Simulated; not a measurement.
# Dielectric response of AlAs (110) films, part 2 of 3

How well do thin zincblende AlAs (110) films screen a perpendicular field?

Plane-wave DFT, PBE, built-in PAW (set soft_1); PAW set soft_1 (the session's first sound run).

So far. Step 13 (Atoms held, 16 atoms, units 8, field -0.1 V/Å): The dipole is -0.193 e·Å, and the gap on the mesh 0.869 eV. Step 14 (Response with the atoms held, 16 atoms, units 8): The induced dipole is that of a conductor 15.45 Å thick.

**15. Relaxation, 24 atoms, units 12**

This step: plane-wave DFT, PBE, built-in PAW (set soft_1); PAW set soft_1.

System of this step: AlAs (110), 12 units. The cell holds 24 atoms: 12 Al and 12 As. Its edges and angles: a = 4.002 Å, b = 5.660 Å, c = 40.012 Å, α = 90.0°, β = 90.0°, γ = 90.0°. It derives from AlAs (zincblende AlAs). Vacuum lies along c.

Contents of input.yaml:

```yaml
crystal:
  lattice:
    - [4.00222438, 0.0, 0.0]
    - [0.0, 5.66, 0.0]
    - [0.0, 0.0, 40.0122340983]
  atoms:
    - { symbol: Al, position: [0.5, 0.5, 0.2249312042] }
    - { symbol: As, position: [0.0, 0.75, 0.2249312042] }
    - { symbol: Al, position: [0.0, 0.0, 0.2749437126] }
    - { symbol: As, position: [0.5, 0.25, 0.2749437126] }
    - { symbol: Al, position: [0.5, 0.5, 0.3249562209] }
    - { symbol: As, position: [0.0, 0.75, 0.3249562209] }
    - { symbol: Al, position: [0.0, 0.0, 0.3749687292] }
    - { symbol: As, position: [0.5, 0.25, 0.3749687292] }
    - { symbol: Al, position: [0.5, 0.5, 0.4249812375] }
    - { symbol: As, position: [0.0, 0.75, 0.4249812375] }
    - { symbol: Al, position: [0.0, 0.0, 0.4749937458] }
    - { symbol: As, position: [0.5, 0.25, 0.4749937458] }
    - { symbol: Al, position: [0.5, 0.5, 0.5250062542] }
    - { symbol: As, position: [0.0, 0.75, 0.5250062542] }
    - { symbol: Al, position: [0.0, 0.0, 0.5750187625] }
    - { symbol: As, position: [0.5, 0.25, 0.5750187625] }
    - { symbol: Al, position: [0.5, 0.5, 0.6250312708] }
    - { symbol: As, position: [0.0, 0.75, 0.6250312708] }
    - { symbol: Al, position: [0.0, 0.0, 0.6750437791] }
    - { symbol: As, position: [0.5, 0.25, 0.6750437791] }
    - { symbol: Al, position: [0.5, 0.5, 0.7250562874] }
    - { symbol: As, position: [0.0, 0.75, 0.7250562874] }
    - { symbol: Al, position: [0.0, 0.0, 0.7750687958] }
    - { symbol: As, position: [0.5, 0.25, 0.7750687958] }
kpoints:
  mp_grid: { grid: [8, 6, 1] }
hamiltonian:
  xc: pbe
  pseudopotentials: { kind: paw, paw: { folder: soft_1 } }
scf:
  occupations: { method: fixed }
  convergence: { dr2_threshold: 1.0e-09 }
efield:
  axis: 3
  dipole_correction: true
  ramp_position: 0.97
  ramp_width: 0.06
relax:
  f_tol: 0.003
  max_steps: 100
output:
  write_potential: true
  write_density: true
  volumetric_format: npy
```

Started as:

```sh
$ dft run input.yaml --threads 4 --pin off --max-ram 8192MiB --backend cpu --events-out ev --progress --plain --runs-dir out
```

Elapsed: 4.1 min, on 4 threads of AMD EPYC 9R14 (Zen 4), shared host; peak memory 3.2 GiB; 16 min of CPU time.

The steps of the relaxation:

```csv
step,energy less that of the first step (eV),largest force component (eV/Å)
1,0.0000,1.3780
2,-0.9586,0.8174
3,-1.3925,0.2769
4,-1.4997,0.0931
5,-1.5017,0.0921
6,-1.5041,0.0092
7,-1.5041,0.0010
```

Forces are held to the 2 operations that the run works with; a distortion that breaks them can't arise in this run.

The atoms that moved most (Å):

```
atom     dx      dy      dz  length
As24  0.000   0.135   0.459   0.479
 As2  0.000   0.135  -0.459   0.479
Al23  0.000   0.379  -0.277   0.470
 Al1  0.000   0.379   0.277   0.470
Al21  0.000  -0.089   0.281   0.295
 Al3  0.000  -0.089  -0.281   0.295
 As6  0.000  -0.025  -0.172   0.173
As20  0.000  -0.025   0.172   0.173
```

The relaxed structure:

```cif
data_structure
_symmetry_space_group_name_H-M 'P 1'
_symmetry_Int_Tables_number 1
_cell_length_a 4.0022
_cell_length_b 5.6600
_cell_length_c 40.0122
_cell_angle_alpha 90.000
_cell_angle_beta 90.000
_cell_angle_gamma 90.000
_cell_volume 906.38
loop_
_atom_site_label
_atom_site_type_symbol
_atom_site_fract_x
_atom_site_fract_y
_atom_site_fract_z
_atom_site_occupancy
Al1 Al 0.50000 0.56702 0.23185 1
As2 As 0.00000 0.77390 0.21345 1
Al3 Al 0.00000 0.98431 0.26793 1
As4 As 0.50000 0.23900 0.27129 1
Al5 Al 0.50000 0.49027 0.32228 1
As6 As 0.00000 0.74565 0.32067 1
Al7 Al 0.00000 0.98946 0.37207 1
As8 As 0.50000 0.24249 0.37296 1
Al9 Al 0.50000 0.49071 0.42378 1
As10 As 0.00000 0.74355 0.42329 1
Al11 Al 0.00000 0.99039 0.47433 1
As12 As 0.50000 0.24325 0.47468 1
Al13 Al 0.50000 0.49039 0.52567 1
As14 As 0.00000 0.74325 0.52532 1
Al15 Al 0.00000 0.99071 0.57622 1
As16 As 0.50000 0.24355 0.57671 1
Al17 Al 0.50000 0.48946 0.62793 1
As18 As 0.00000 0.74249 0.62704 1
Al19 Al 0.00000 0.99027 0.67772 1
As20 As 0.50000 0.24565 0.67933 1
Al21 Al 0.50000 0.48431 0.73207 1
As22 As 0.00000 0.73900 0.72871 1
Al23 Al 0.00000 0.06702 0.76815 1
As24 As 0.50000 0.27390 0.78655 1
```

Running mean over 2.001 Å of the planar mean; the ramp of the sawtooth is left out. Table of electron's electrostatic potential energy less the highest filled level by z:

| z (Å) | electron's electrostatic potential energy less the highest filled level (eV) |
| --- | --- |
| 4 | 5.21 |
| 6 | 5.15 |
| 8 | 1.75 |
| 10 | -1.55 |
| 12 | -0.920 |
| 14 | -1.03 |
| 16 | -1.01 |
| 18 | -1.03 |
| 20 | -1.02 |
| 22 | -1.03 |
| 24 | -1.01 |
| 26 | -1.03 |
| 28 | -0.918 |
| 30 | -1.55 |
| 32 | 1.71 |
| 34 | 5.15 |
| 36 | 5.21 |

The relaxation took 7 steps and lowered the energy by 1.5 eV; the largest force on the free atoms ends at 0.0010 eV/Å.

The gap is 0.93 eV, with the valence edge 5.21 eV and the conduction edge 4.29 eV under the upper vacuum level.

**16. Comparing the runs**

Times are for 4 threads of AMD EPYC 9R14 (Zen 4), shared host. The series side by side:

| no. | units | gap by band count (eV) | ionisation energy, upper face (eV) | electron affinity, upper face (eV) | time | memory (GiB) |
| --- | --- | --- | --- | --- | --- | --- |
| 1 | 5 | 0.7267 | 5.225 | 4.498 | 58 s | 1.4 |
| 2 | 8 | 0.9338 | 5.219 | 4.285 | 1.9 min | 2.0 |
| 3 | 12 | 0.9252 | 5.214 | 4.289 | 4.1 min | 3.2 |

The valence density, planar mean (5) oscillates, so the rows of the table below give means over windows of 2.17 Å about each position, cut where the curve ends. Its maxima inside the range that stand out by 2 % of the span (Å: e/Å³): 8.7: 0.886, 11.0: 0.911, 13.0: 0.904, 15.0: 0.911, 17.3: 0.886. Its minima: 9.7: 0.158, 12.0: 0.165, 14.0: 0.165, 16.3: 0.158.

The runs together. Valence density, planar mean against z; means over each step:

```csv
z (Å),5 (e/Å³),8 (e/Å³),12 (e/Å³)
3.25,9.6e-7,1.2e-6,1.5e-6
5.42,4.0e-4,4.8e-4,6.0e-4
7.59,0.163,0.189,0.216
9.77,0.339,0.329,0.332
11.93,0.420,0.439,0.433
14.11,0.419,0.392,0.391
16.27,0.340,0.412,0.399
18.45,0.149,0.380,0.382
20.62,3.6e-4,0.390,0.380
22.79,0,0.359,0.378
24.95,0,0.0430,0.395
```

**17. The relaxed film, single point, 24 atoms, units 12**

Contents of input.yaml:

```yaml
crystal:
  lattice:
    - [4.00222438, 0.0, 0.0]
    - [0.0, 5.66, 0.0]
    - [0.0, 0.0, 40.0122340983]
  atoms:
    - { symbol: Al, position: [0.5, 0.5670238344, 0.2318485514] }
    - { symbol: As, position: [0.0, 0.7739042078, 0.2134539434] }
    - { symbol: Al, position: [0.0, -0.0156941304, 0.2679257444] }
    - { symbol: As, position: [0.5, 0.2389997764, 0.2712913985] }
    - { symbol: Al, position: [0.5, 0.490274686, 0.322279038] }
    - { symbol: As, position: [0.0, 0.7456544132, 0.3206697807] }
    - { symbol: Al, position: [0.0, -0.0105443842, 0.3720689189] }
    - { symbol: As, position: [0.5, 0.2424869443, 0.3729594036] }
    - { symbol: Al, position: [0.5, 0.490705373, 0.4237762774] }
    - { symbol: As, position: [0.0, 0.7435467249, 0.4232948465] }
    - { symbol: Al, position: [0.0, -0.009606058, 0.4743311663] }
    - { symbol: As, position: [0.5, 0.243248271, 0.4746769678] }
    - { symbol: Al, position: [0.5, 0.4903939519, 0.5256688338] }
    - { symbol: As, position: [0.0, 0.7432482811, 0.5253230248] }
    - { symbol: Al, position: [0.0, -0.0092945967, 0.5762237232] }
    - { symbol: As, position: [0.5, 0.243546756, 0.5767051477] }
    - { symbol: Al, position: [0.5, 0.4894556648, 0.627931083] }
    - { symbol: As, position: [0.0, 0.7424869943, 0.6270405934] }
    - { symbol: Al, position: [0.0, -0.0097252454, 0.6777209641] }
    - { symbol: As, position: [0.5, 0.2456544818, 0.679330219] }
    - { symbol: Al, position: [0.5, 0.4843059548, 0.7320742599] }
    - { symbol: As, position: [0.0, 0.7389998629, 0.7287086017] }
    - { symbol: Al, position: [0.0, 0.0670239298, 0.7681514522] }
    - { symbol: As, position: [0.5, 0.2739043064, 0.7865460603] }
kpoints:
  mp_grid: { grid: [8, 6, 1] }
hamiltonian:
  xc: pbe
  pseudopotentials: { kind: paw, paw: { folder: soft_1 } }
scf:
  occupations: { method: fixed }
  convergence: { dr2_threshold: 1.0e-09 }
efield:
  axis: 3
  dipole_correction: true
  ramp_position: 0.97
  ramp_width: 0.06
output:
  eigenvalues: true
  dos: { projected: true, e_range: [-7, 7] }
  write_potential: true
  write_density: true
  volumetric_format: npy
checkpoint:
  write: end12.run
  compress: false
  write_wavefunctions: false
```

Wall time 62 s (4 threads); peak memory 4 GiB.

Running mean over 2.001 Å of the planar mean; the ramp of the sawtooth is left out. The electron's electrostatic potential energy less the highest filled level by z:

(Unchanged from step 15.)

The gap is 0.93 eV, with the valence edge 5.21 eV and the conduction edge 4.29 eV under the upper vacuum level.

**18. Single point, 24 atoms, units 12, field 0.1 V/Å**

Edit input.yaml of step 17 so:

```diff
@@ -37,3 +37,3 @@
   occupations: { method: fixed }
-  convergence: { dr2_threshold: 1.0e-09 }
+  convergence: { dr2_threshold: 1.0e-10 }
 efield:
@@ -43,5 +43,4 @@
   ramp_width: 0.06
+  amplitude: 0.1
 output:
-  eigenvalues: true
-  dos: { projected: true, e_range: [-7, 7] }
   write_potential: true
@@ -49,5 +48 @@
   volumetric_format: npy
-checkpoint:
-  write: end12.run
-  compress: false
-  write_wavefunctions: false
```

The job ended after 60 s (4 threads; peak memory 3.9 GiB; 3.9 min of CPU time).

The dipole is 0.285 e·Å, and the gap on the mesh 0.782 eV.

**19. Single point, 24 atoms, units 12, field -0.1 V/Å**

Edit input.yaml of step 18 so:

```diff
@@ -43,3 +43,3 @@
   ramp_width: 0.06
-  amplitude: 0.1
+  amplitude: -0.1
 output:
```

The job ended after 60 s (4 threads; peak memory 3.9 GiB).

The dipole is -0.285 e·Å, and the gap on the mesh 0.782 eV.

**20. Response with the atoms held, 24 atoms, units 12**

This step: plane-wave DFT, PBE, built-in PAW (set soft_1); response to a field along the normal, atoms held; PAW set soft_1.

Local field over the applied field, running mean. From the potentials at -0.1 and 0.1 V/Å; running mean over 2.001 Å, taken twice. The local field over applied field by z:

```csv
z (Å),local field over applied field
4,0.998
5,0.984
6,0.907
7,0.686
8,0.368
9,0.141
10,0.0820
11,0.0949
12,0.0986
13,0.0970
14,0.101
15,0.104
16,0.104
17,0.104
18,0.105
19,0.105
20,0.104
21,0.105
22,0.105
23,0.104
24,0.104
25,0.104
26,0.101
27,0.0970
28,0.0986
29,0.0950
30,0.0820
31,0.139
32,0.364
33,0.682
34,0.906
35,0.984
```

The induced dipole is that of a conductor 22.75 Å thick.

**21. Relaxing in the field, 24 atoms, units 12, field 0.05 V/Å**

This step: plane-wave DFT, PBE, built-in PAW (set soft_1); PAW set soft_1.

The same pair of relaxations in the field for this thickness.

Edit input.yaml of step 19 so:

```diff
@@ -43,3 +43,6 @@
   ramp_width: 0.06
-  amplitude: -0.1
+  amplitude: 0.05
+relax:
+  f_tol: 0.0006
+  max_steps: 70
 output:
```

Wall time 1.9 min (4 threads); peak memory 3.1 GiB; 7.3 min of CPU time.

Hardly anything moved in the relaxation; the energy changed by under 0.2 meV an atom.

The relaxation took 3 steps and lowered the energy by 6.8e-5 eV; the largest force on the free atoms ends at 1.8e-4 eV/Å.

The dipole is 0.145 e·Å, and the gap on the mesh 0.873 eV.

**22. Relaxing in the field, 24 atoms, units 12, field -0.05 V/Å**

Edit input.yaml of step 21 so:

```diff
@@ -43,3 +43,3 @@
   ramp_width: 0.06
-  amplitude: 0.05
+  amplitude: -0.05
 relax:
```

Elapsed: 1.8 min, on 4 threads; peak memory 3.1 GiB; 7.3 min of CPU time.

No atom moved by 0.005 Å in the relaxation.

The relaxation took 3 steps and lowered the energy by 6.8e-5 eV; the largest force on the free atoms ends at 1.8e-4 eV/Å.

The dipole is -0.145 e·Å, and the gap on the mesh 0.873 eV.

**23. Response with the atoms relaxed, 24 atoms, units 12**

This step: plane-wave DFT, PBE, built-in PAW (set soft_1); response to a field along the normal, atoms relaxed; PAW set soft_1.

Numbers from this step:

```yaml
equivalent_conductor_thickness_p_eps_0ae: 23.18 Å
inner_field_over_outer_field: 0.08627
local_eps_in_the_middle: 11.59
```

Local field over the applied field, running mean. From the potentials at -0.05 and 0.05 V/Å; running mean over 2.001 Å, taken twice. The local field over applied field by z:

```csv
z (Å),local field over applied field
4,0.998
5,0.984
6,0.906
7,0.694
8,0.376
9,0.112
10,0.0371
11,0.0784
12,0.0978
13,0.0846
14,0.0788
15,0.0851
16,0.0877
17,0.0844
18,0.0833
19,0.0856
20,0.0870
21,0.0856
22,0.0833
23,0.0844
24,0.0877
25,0.0851
26,0.0789
27,0.0846
28,0.0977
29,0.0786
30,0.0374
31,0.110
32,0.372
33,0.691
34,0.904
35,0.984
```

The induced dipole is that of a conductor 23.18 Å thick.

**24. Electronic ε from the series**

This step: plane-wave DFT, PBE, built-in PAW (set soft_1); permittivity from the thickness series, atoms held; PAW set soft_1.

Each added layer adds t(1 − 1/ε) to the dipole term, so the slope against thickness gives ε without a choice of where the film ends.

This step gave:

- slope: 0.8948
- intercept of the fit: 2.231 Å
- ε of the interior: 9.510

The equivalent conductor thickness by distance between the outer atoms:

| distance between the outer atoms (Å) | equivalent conductor thickness (Å) |
| --- | --- |
| 8.63 | 9.96 |
| 14.77 | 15.4 |
| 22.93 | 22.8 |

By hand, from the thinnest and the thickest film: slope = (22.751 − 9.955) / (22.931 − 8.631) = 0.895, so ε = 1/(1 − 0.895) = 9.51.

**25. Static ε from the series**

This step: plane-wave DFT, PBE, built-in PAW (set soft_1); permittivity from the thickness series, atoms relaxed; PAW set soft_1.

The same fit for the relaxed films. The nearer its slope lies to 1, the more ε hangs on small errors.

This step gave:

- slope: 0.9133
- intercept of the fit: 2.235 Å
- ε of the interior: 11.54

Equivalent conductor thickness against distance between the outer atoms:

```csv
distance between the outer atoms (Å),equivalent conductor thickness (Å)
8.63,10.1
22.93,23.2
```

By hand, from the thinnest and the thickest film: slope = (23.178 − 10.118) / (22.931 − 8.631) = 0.913, so ε = 1/(1 − 0.913) = 11.5. One nm of such a film has the capacitance of 3.9/11.5 = 0.34 nm of SiO₂ (its equivalent oxide thickness).

**26. The bulk crystal**

This step: plane-wave DFT, PBE, built-in PAW (set soft_1); PAW set soft_1.

System of this step: zincblende AlAs. Symmetry: F-43m, No. 216, cubic system. The conventional cell has a = 5.660 Å, b = 5.660 Å, c = 5.660 Å, α = 90.00°, β = 90.00°, γ = 90.00°. Nearest to Al lie 4 As at 2.45 Å. Nearest to As lie 4 Al at 2.45 Å. Farther neighbours are not listed.

Band edges are better read in the bulk than in a thin slab, where confinement and surface states shift them. The bulk run gives them against its mean potential.

Contents of input.yaml:

```yaml
crystal:
  lattice:
    - [0.0, 2.83, 2.83]
    - [2.83, 0.0, 2.83]
    - [2.83, 2.83, 0.0]
  atoms:
    - { symbol: Al, position: [0.0, 0.0, 0.0] }
    - { symbol: As, position: [0.25, 0.25, 0.25] }
kpoints:
  mp_grid: { grid: [10, 10, 10] }
  band_path: { path: [VBM, CBM], npoints: 1 }
hamiltonian:
  xc: pbe
  pseudopotentials: { kind: paw, paw: { folder: soft_1 } }
scf:
  occupations: { method: fixed }
  convergence: { dr2_threshold: 1.0e-09 }
output:
  eigenvalues: true
checkpoint:
  write: bulk.run
  compress: false
  write_wavefunctions: false
```

Elapsed: 1.3 s, on 4 threads; peak memory 0.45 GiB.

Numbers from this step:

| Property | Result |
| --- | --- |
| gap on the k-mesh | 1.445 eV |
| gap along the path | 1.445 eV |
| smallest direct gap along the path | 2.060 eV |
| gap, the smaller of path and mesh | 1.445 eV |

The gap is 1.45 eV.

[end of part 2 of 3]

[Logs are printed without paths, hosts, clocks, repeated set-up lines and the standing remarks that a program may print on its own settings, such as how far it seeks lower states.]

[Hosts, paths, dates, database ids (printed as entryN), source tags and the programs' standing remarks are cut or masked in the printed files.]

[Maps of the electrostatic potential energy from the program leave out the sawtooth potential of an applied field or a dipole correction, so their vacuum need not be flat; planar profiles and work functions include it.]
